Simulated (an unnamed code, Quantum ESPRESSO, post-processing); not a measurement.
# Ti2CS2 MXene, 1 layer: response to a perpendicular field, part 6 of 6

How does Ti2CS2 MXene, 1 layer respond to a gate-like field without added charge?

Quantum ESPRESSO 7.5; plane-wave DFT, RPBE, GBRV ultrasoft pseudopotentials made under PBE; geometry and cross-check by the unnamed code with PAW datasets.

So far. Step 13 (Bands along a path: field -0.2 V/Å): Upper empty bands that drop with the field can be states of the vacuum, held by the sawtooth; they depend on the cell's width. Step 14 (Valence density): The density integrates to 40.000 electrons, as the 40 of the input ask.

## Step 19: The same in the unnamed code: field 0.1 V/Å

As a check, the same structure is run in the unnamed code.

Level of this step: plane-wave DFT, PBE, unnamed-code PAW (unnamed code).

input.yaml

```yaml
crystal:
  lattice:
    - [3.1974441626, 0.0, 0.0]
    - [-1.5987220813, 2.769067872, 0.0]
    - [0.0, 0.0, 22.9084920166]
  atoms:
    - { symbol: S, position: [0.3333333333, 0.6666666667, 0.3795825399] }
    - { symbol: Ti, position: [0.6666666667, 0.3333333333, 0.4469245035] }
    - { symbol: C, position: [0.0, 0.0, 0.5000000107] }
    - { symbol: Ti, position: [0.3333333333, 0.6666666667, 0.5530755043] }
    - { symbol: S, position: [0.6666666667, 0.3333333333, 0.6204174417] }
kpoints:
  mp_grid: { grid: [12, 12, 1] }
hamiltonian:
  xc: pbe
scf:
  occupations: { method: fermi_dirac, width: 0.054 }
  convergence: { dr2_threshold: 1.0e-09 }
efield:
  axis: 3
  dipole_correction: true
  ramp_position: 0.97
  ramp_width: 0.04
  amplitude: 0.1
output:
  write_potential: true
  write_density: true
  volumetric_format: npy
```

Launch:

```bash
$ dft run input.yaml --threads 4 --pin off --max-ram 8192MiB --backend cpu --events-out ev --progress --plain --runs-dir out
```

Numbers of over 12 decimals in the logs are rounded to 6 here.

What it wrote:

```text
[...]
Crystal: 5 atoms, lattice volume = 202.830 Å³
Basis set: ecut = 420 eV, 4013 PW (Γ)
Bands: 25, of which v1, the nominal top of the filled ones, is band 20 counted from 1 (19 counted from 0)
Symmetry: 6 space group operations
k-points: 19 of 144 (time reversal used)
[...]
SCF iter   1: F=—  HF=-7063.231103 eV  |F-HF|=—  |Δ(HF+E_count)|=         —  Δρ=6.92e-2  dr2=1.73e1  ethr=3.10e-3  p=0.038 e·Å  D=3.39e-2 V/Å  ΔV_dip=-0.78 eV  dr2_dipole=7.24e-5  V_vac-E_F(+/−)=9.05/7.73 eV  ⟨swp⟩=7.9  Hψ=2578  notcnv=0
[...]
SCF iter  13: F=-7059.671153 eV  HF=-7059.671153 eV  |F-HF|=8.64e-11  |Δ(HF+E_count)|=  1.88e-10  Δρ=3.14e-7  dr2=1.50e-10  ethr=2.50e-12  p=0.037 e·Å  D=3.27e-2 V/Å  ΔV_dip=-0.75 eV  dr2_dipole=1.85e-12  V_vac-E_F(+/−)=6.80/5.46 eV  ⟨swp⟩=5.7  Hψ=1600  notcnv=0
SCF 1 converged in 13 iterations: F = -7059.671153 eV  dr2 = 1.50e-10
[...]
WARN: The output density's exchange-correlation potential varies sharply where the density is thin. Do not read a vacuum level from v_tot or v_xc, or from such a field of the output density. On a cell that repeats whose density bears no net charge and no dipole along the vacuum's axis use v_es (v_loc + v_h of the components); under efield.dipole_correction with no amplitude use v_es + v_field, which holds any externa [...]
SCF converged after 13 iterations
Free energy (F): -7059.671153 eV
[...]
Internal energy: -7059.663938 eV  (E = F + TS)
E sigma→0 (E₀):  -7059.667546 eV
Entropy (-TS):   -0.007216 eV (-1.443 meV/atom)
Fermi energy:    -0.234032 eV
Dipole field:    D = 0.032720 V/Å  (p = 0.036677 e·Å, saw-weighted, corrected)
Work function:   not extracted (applied field tilts the vacuum); planar V_es + V_field profile in the machine report
[...]
--- Band table (eV; the first three rows and the last of 19) ---
  k-point 0: bands = [... 16 lower, -0.9865, -0.9203, 0.6346, 0.6346, 0.8624, 0.9322, 0.9322, 1.8294, ... 1 higher]
  k-point 1: bands = [... 16 lower, -1.0042, -0.6344, -0.1218, 0.1535, 0.6979, 1.2661, 1.3561, 1.8688, ... 1 higher]
  k-point 2: bands = [... 16 lower, -1.3783, -1.0991, -0.6804, -0.3269, 0.3795, 1.4089, 1.5821, 2.0541, ... 1 higher]
  k-point 18: bands = [... 16 lower, -2.9746, -2.3499, -2.3098, -2.2871, 1.7106, 1.8919, 1.8922, 2.6060, ... 1 higher]
```

The job ended after 3.6 s (4 threads of Arm Neoverse V2, shared host; peak memory 0.48 GiB).

This step gave:

| Property | Result |
| --- | --- |
| free energy | -7059.6712 eV |
| energy at zero smearing | -7059.6675 eV |
| smearing term TS | 0.007216 eV |
| Fermi energy | -0.2340 eV |
| dipole along the normal | 0.03668 e·Å |

At 0.1 V/Å the unnamed code's dipole is 0.0367 e Å against 0.0367 from pw.x, under another functional.

## Step 20: The same in the unnamed code: field -0.1 V/Å

input.yaml is the input of step 19 with these lines changed:

```diff
@@ -23,3 +23,3 @@
   ramp_width: 0.04
-  amplitude: 0.1
+  amplitude: -0.1
 output:
```

What it wrote:

```text
[...]
Crystal: 5 atoms, lattice volume = 202.830 Å³
Basis set: ecut = 420 eV, 4013 PW (Γ)
Bands: 25, of which v1, the nominal top of the filled ones, is band 20 counted from 1 (19 counted from 0)
Symmetry: 6 space group operations
k-points: 19 of 144 (time reversal used)
[...]
k-point 0: bands = [... 16 lower, -1.0173, -0.9511, 0.6038, 0.6038, 0.8315, 0.9014, 0.9014, 1.7986, ... 1 higher]
  k-point 1: bands = [... 16 lower, -1.0351, -0.6652, -0.1527, 0.1227, 0.6671, 1.2352, 1.3253, 1.8380, ... 1 higher]
  k-point 2: bands = [... 16 lower, -1.4091, -1.1299, -0.7113, -0.3577, 0.3487, 1.3781, 1.5513, 2.0233, ... 1 higher]
  k-point 18: bands = [... 16 lower, -3.0054, -2.3807, -2.3407, -2.3179, 1.6797, 1.8611, 1.8614, 2.5752, ... 1 higher]
[key lines of the parts left out:]
SCF converged after 13 iterations
Free energy (F): -7059.671153 eV
Fermi energy:    -0.264861 eV
Dipole field:    D = -0.032718 V/Å  (p = -0.036675 e·Å, saw-weighted, corrected)
```

Run time: 3.6 s. Hardware: 4 threads; peak memory 0.48 GiB; 14 s of CPU time.

Numbers from this step:

```
Fermi energy            : -0.2649 eV
dipole along the normal : -0.03667 e·Å
```

## Step 21: Dipole against field, the unnamed code

The dipole along the normal, dipole moment by applied field:

```tsv
applied field (V/Å)	dipole along the normal, dipole moment (e·Å)
-0.1000	-0.0367
0.0000	2.2e-6
0.1000	0.0367
```

## Step 22: Ground state, with eopreg = 0.06

A sensitivity test on the input.

Level of this step: plane-wave DFT, RPBE, GBRV ultrasoft pseudopotentials made under PBE (Quantum ESPRESSO 7.5). input_dft overrides the functional of the files.

f1.w0.in

```
&control
  prefix = 'f1.w0'
  outdir = './out'
  pseudo_dir = './pseudo'
  calculation = 'scf'
  tprnfor = .true.
  tefield = .true.
  dipfield = .true.
/
&system
  ibrav = 0
  nat = 5
  ntyp = 3
  ecutwfc = 40
  ecutrho = 200
  input_dft = 'rpbe'
  occupations = 'smearing'
  smearing = 'fd'
  degauss = 0.004
  edir = 3
  emaxpos = 0.97
  eopreg = 0.06
  eamp = 0.00194469
/
&electrons
  conv_thr = 1e-09
  mixing_beta = 0.4
  electron_maxstep = 120
  mixing_mode = 'plain'
/
ATOMIC_SPECIES
  S   32.0600  s_pbe_v1.4.uspp.F.UPF
  Ti  47.8670  ti_pbe_v1.4.uspp.F.UPF
  C   12.0110  c_pbe_v1.2.uspp.F.UPF
CELL_PARAMETERS angstrom
  3.19744416260169 0.00000000000000 -0.00000000000000
  -1.59872208130084 2.76906787199532 -0.00000000000000
  -0.00000000000000 -0.00000000000000 22.90849201660000
ATOMIC_POSITIONS crystal
  S   0.333333333333 0.666666666667 0.379582539892
  Ti  0.666666666667 0.333333333333 0.446924503533
  C   -0.000000000000 -0.000000000000 0.500000010661
  Ti  0.333333333333 0.666666666667 0.553075504251
  S   0.666666666667 0.333333333333 0.620417441663
K_POINTS automatic
  12 12 1 0 0 0
```

Launch:

```bash
$ OMP_NUM_THREADS=1 mpirun -n 4 pw.x -nk 4 -in f1.w0.in > f1.w0.out
```

What it wrote:

```text
[banner, memory and clock lines left out]
Program PWSCF v.7.5 starts
[citation notice left out]

[...]
bravais-lattice index     =            0
     lattice parameter (alat)  =       6.0423  a.u.
     unit-cell volume          =    1368.7675 (a.u.)^3
     number of atoms/cell      =            5
     number of atomic types    =            3
     number of electrons       =        40.00
     number of Kohn-Sham states=           24
     kinetic-energy cutoff     =      40.0000  Ry
     charge density cutoff     =     200.0000  Ry
     scf convergence threshold =      1.0E-09
     mixing beta               =       0.4000
     number of iterations used =            8  plain     mixing
     Exchange-correlation= RPBE
                           (   1   4  44   4   0   0   0)

[...]
PseudoPot. # 1 for S  read from file:
     ./pseudo/s_pbe_v1.4.uspp.F.UPF
     Pseudo is Ultrasoft + core correction, Zval =  6.0
     Generated by new atomic code, or converted to UPF format
     Using radial grid of  907 points,  6 beta functions with:
                l(1) =   0
                l(2) =   0
                l(3) =   1
                l(4) =   1
                l(5) =   2
                l(6) =   2
     Q(r) pseudized with  8 coefficients,  rinner =    1.300   1.300   1.300
                                                       1.300   1.300

     PseudoPot. # 2 for Ti read from file:
     ./pseudo/ti_pbe_v1.4.uspp.F.UPF
     Pseudo is Ultrasoft + core correction, Zval = 12.0
     Generated by new atomic code, or converted to UPF format
     Using radial grid of  851 points,  6 beta functions with:
                l(1) =   0
                l(2) =   0
                l(3) =   1
                l(4) =   1
                l(5) =   2
                l(6) =   2
     Q(r) pseudized with  6 coefficients,  rinner =    1.000   1.000   1.000
                                                       1.000   1.000

     PseudoPot. # 3 for C  read from file:
     ./pseudo/c_pbe_v1.2.uspp.F.UPF
     Pseudo is Ultrasoft + core correction, Zval =  4.0
     Generated by new atomic code, or converted to UPF format
     Using radial grid of  721 points,  4 beta functions with:
                l(1) =   0
                l(2) =   0
                l(3) =   1
                l(4) =   1
     Q(r) pseudized with  8 coefficients,  rinner =    1.100   1.100   1.100

     atomic species   valence    mass     pseudopotential
     S                 6.00    32.06000     S ( 1.00)
     Ti               12.00    47.86700     Ti( 1.00)
     C                 4.00    12.01100     C ( 1.00)

     No symmetry found

[...]
number of k points=    74  Fermi-Dirac smearing, width (Ry)=  0.0040
[...]
Dense  grid:    65397 G-vectors     FFT dimensions: (  27,  27, 200)

     Smooth grid:    46531 G-vectors     FFT dimensions: (  25,  25, 180)

     Check: negative core charge=   -0.000002

     Initial potential from superposition of free atoms

     starting charge      37.9998, renormalised to      40.0000

     negative rho (up, down):  7.077E-03 0.000E+00

     Adding external electric field

     Computed dipole along edir(3) :
        Dipole                0.0000 Ry au,          0.0000 Debye
        Dipole field          0.0000 Ry au,

        E field amplitude [Ha a.u.]:  1.9447E-03
        Potential amp.        0.1583 Ry
        Total length         40.6933 bohr

     Starting wfcs are   32 randomized atomic wfcs

     Self-consistent Calculation

     iteration #  1     ecut=    40.00 Ry     beta= 0.40
     Davidson diagonalization with overlap
     ethr =  1.00E-02,  avg # of iterations =  2.7

     negative rho (up, down):  6.261E-03 0.000E+00

     Adding external electric field

     Computed dipole along edir(3) :
        Dipole                0.9892 Ry au,          2.5144 Debye
        Dipole field          0.0091 Ry au,

        E field amplitude [Ha a.u.]:  1.9447E-03
        Potential amp.       -0.5809 Ry
        Total length         40.6933 bohr

     total energy              =    -295.57588355 Ry
     estimated scf accuracy    <       6.40668117 Ry

     iteration #  2     ecut=    40.00 Ry     beta= 0.40
[...]
negative rho (up, down):  4.455E-03 0.000E+00

[...]
Dipole               -3.0825 Ry au,         -7.8350 Debye
[...]
E field amplitude [Ha a.u.]:  1.9447E-03
[...]
total energy              =    -285.38816480 Ry
     estimated scf accuracy    <     245.26101756 Ry

     iteration #  3     ecut=    40.00 Ry     beta= 0.40
[...]
negative rho (up, down):  3.462E-03 0.000E+00

[...]
Dipole               -0.8643 Ry au,         -2.1967 Debye
[...]
E field amplitude [Ha a.u.]:  1.9447E-03
[...]
total energy              =    -291.95459110 Ry
     estimated scf accuracy    <     185.03472736 Ry

     iteration #  4     ecut=    40.00 Ry     beta= 0.40
[...]
negative rho (up, down):  3.546E-03 0.000E+00

[...]
Dipole               -0.3768 Ry au,         -0.9577 Debye
[...]
E field amplitude [Ha a.u.]:  1.9447E-03
[...]
total energy              =    -298.65154157 Ry
     estimated scf accuracy    <       1.77292721 Ry

     iteration #  5     ecut=    40.00 Ry     beta= 0.40
[...]
negative rho (up, down):  3.423E-03 0.000E+00

[...]
Dipole               -0.3940 Ry au,         -1.0013 Debye
[...]
E field amplitude [Ha a.u.]:  1.9447E-03
[...]
total energy              =    -298.74304874 Ry
     estimated scf accuracy    <       0.28419019 Ry

     iteration #  6     ecut=    40.00 Ry     beta= 0.40
[...]
negative rho (up, down):  3.189E-03 0.000E+00

[...]
Dipole               -0.3182 Ry au,         -0.8087 Debye
[...]
E field amplitude [Ha a.u.]:  1.9447E-03
[...]
total energy              =    -298.76640289 Ry
     estimated scf accuracy    <       0.24321712 Ry

[...]
iteration # 21     ecut=    40.00 Ry     beta= 0.40
[...]
negative rho (up, down):  6.031E-03 0.000E+00

[...]
Dipole                0.0692 Ry au,          0.1759 Debye
[...]
E field amplitude [Ha a.u.]:  1.9447E-03
[...]
total energy              =    -298.72142471 Ry
     estimated scf accuracy    <       0.00000006 Ry

     iteration # 22     ecut=    40.00 Ry     beta= 0.40
[...]
negative rho (up, down):  6.029E-03 0.000E+00

[...]
Dipole                0.0692 Ry au,          0.1758 Debye
[...]
E field amplitude [Ha a.u.]:  1.9447E-03
[...]
total energy              =    -298.72142471 Ry
     estimated scf accuracy    <       0.00000002 Ry

     iteration # 23     ecut=    40.00 Ry     beta= 0.40
[...]
negative rho (up, down):  6.031E-03 0.000E+00

[...]
Dipole                0.0692 Ry au,          0.1758 Debye
[...]
E field amplitude [Ha a.u.]:  1.9447E-03
[...]
total energy              =    -298.72142472 Ry
     estimated scf accuracy    <          5.8E-09 Ry

     iteration # 24     ecut=    40.00 Ry     beta= 0.40
[...]
negative rho (up, down):  6.032E-03 0.000E+00

[...]
Dipole                0.0693 Ry au,          0.1761 Debye
[...]
E field amplitude [Ha a.u.]:  1.9447E-03
[...]
End of self-consistent calculation

          k = 0.0000 0.0000 0.0000 (  5751 PWs)   bands (ev):

   -57.0286 -56.9922 -33.3705 -33.1546 -33.1546 -33.1458 -33.1244 -33.1244
   -13.3894 -13.1377 -10.5459  -5.1118  -2.9649  -2.6290  -2.6290  -0.9318
    -0.9318  -0.8574   0.7083   0.7084   0.9376   0.9714   0.9714   1.8943

          k = 0.0000 0.0962 0.0000 (  5795 PWs)   bands (ev):

   -57.0263 -56.9909 -33.3654 -33.1805 -33.1600 -33.1407 -33.1351 -33.1264
   -13.2935 -13.0594 -10.5049  -4.9867  -3.2737  -2.5903  -2.3533  -1.5581
    -0.9505  -0.5762  -0.0636   0.2151   0.7704   1.3230   1.4194   1.9327

[...]
the Fermi energy is    -0.1703 ev

!    total energy              =    -298.72142472 Ry
     estimated scf accuracy    <          5.3E-10 Ry
     smearing contrib. (-TS)   =      -0.00054432 Ry
     internal energy E=F+TS    =    -298.72088040 Ry

     The total energy is F=E-TS. E is the sum of the following terms:
     one-electron contribution =   -2469.78080931 Ry
     hartree contribution      =    1235.61822324 Ry
     xc contribution           =     -56.78712784 Ry
     ewald contribution        =     992.22905886 Ry
     electric field correction =      -0.00022535 Ry

     convergence has been achieved in  24 iterations

     negative rho (up, down):  6.032E-03 0.000E+00

     Forces acting on atoms (cartesian axes, Ry/au):

     atom    1 type  1   force =    -0.00000002   -0.00000001   -0.00631832
     atom    2 type  2   force =     0.00000005   -0.00000004   -0.00096685
     atom    3 type  3   force =     0.00000001   -0.00000000   -0.00045192
     atom    4 type  2   force =     0.00000001    0.00000007    0.00182253
     atom    5 type  1   force =    -0.00000006   -0.00000002    0.00591455

     Total force =     0.008909     Total SCF correction =     0.000125

[...]
```

Beside the run it was changed from:

```tsv
quantity	this run	unchanged run	difference
dipole along the normal (e·Å)	0.03666	0.03666	0
free energy (eV)	-4064.312	-4064.312	0
SCF iterations	24	16
```

The free energy moves by +0 meV an atom.

This run starts from superposed atoms, the unchanged one from a saved density, so their iteration counts don't compare.

The physical values in this table stay within 0.05 %.

## Step 23: The arithmetic

α = Δp/E = (0.03666 − (0.00000)) e Å / 0.1 V/Å = 0.3666 e Å²/V; times e/(4πε₀) = 14.40 V Å this is 5.279 Å³. With A = 8.854 Å², 4πα/A = 7.493 Å.

## Step 24: Outcome

```yaml
polarisability_along_the_normal_a_cell: 5.28 Å³
sheet_polarisability_4pi_alpha_a: 7.49 Å
dipole_without_a_field: 0 e·Å
gap_along_the_path_at_0_v_a: none, the bands overlap
gap_along_the_path_at_0p2_v_a: none, the bands overlap
gap_along_the_path_at_minus_0p2_v_a: none, the bands overlap
```

The sheet answers a field with a polarisability of 5.28 Å³ a cell, or 4πα/A = 7.49 Å (RPBE, GBRV ultrasoft (made under PBE)). In pw.x the dipole follows the field linearly over the range tried. A perfect conductor 7.49 Å thick would screen alike; the outer atoms lie 5.52 Å apart. At 0.1 V/Å the sheet takes 0.749 eV off the potential drop. Quantum ESPRESSO and the unnamed code give 5.279 and 5.281 Å³ for the polarisability (pw.x from 0 and 0.1 V/Å, the unnamed code from ±0.1 V/Å, under PBE), which agree. The ions stay at their zero-field places, so this is the electrons' response alone. Without a field the sheet has no gap.

[Logs are printed without paths, hosts, clocks, repeated set-up lines and the standing remarks that a program may print on its own settings, such as how far it seeks lower states.]

[Hosts, paths, dates, database ids (printed as entryN), source tags and the programs' standing remarks are cut or masked in the printed files.]

[Maps of the electrostatic potential energy from the unnamed code leave out the sawtooth potential of an applied field or a dipole correction, so their vacuum need not be flat; planar profiles and work functions include it.]
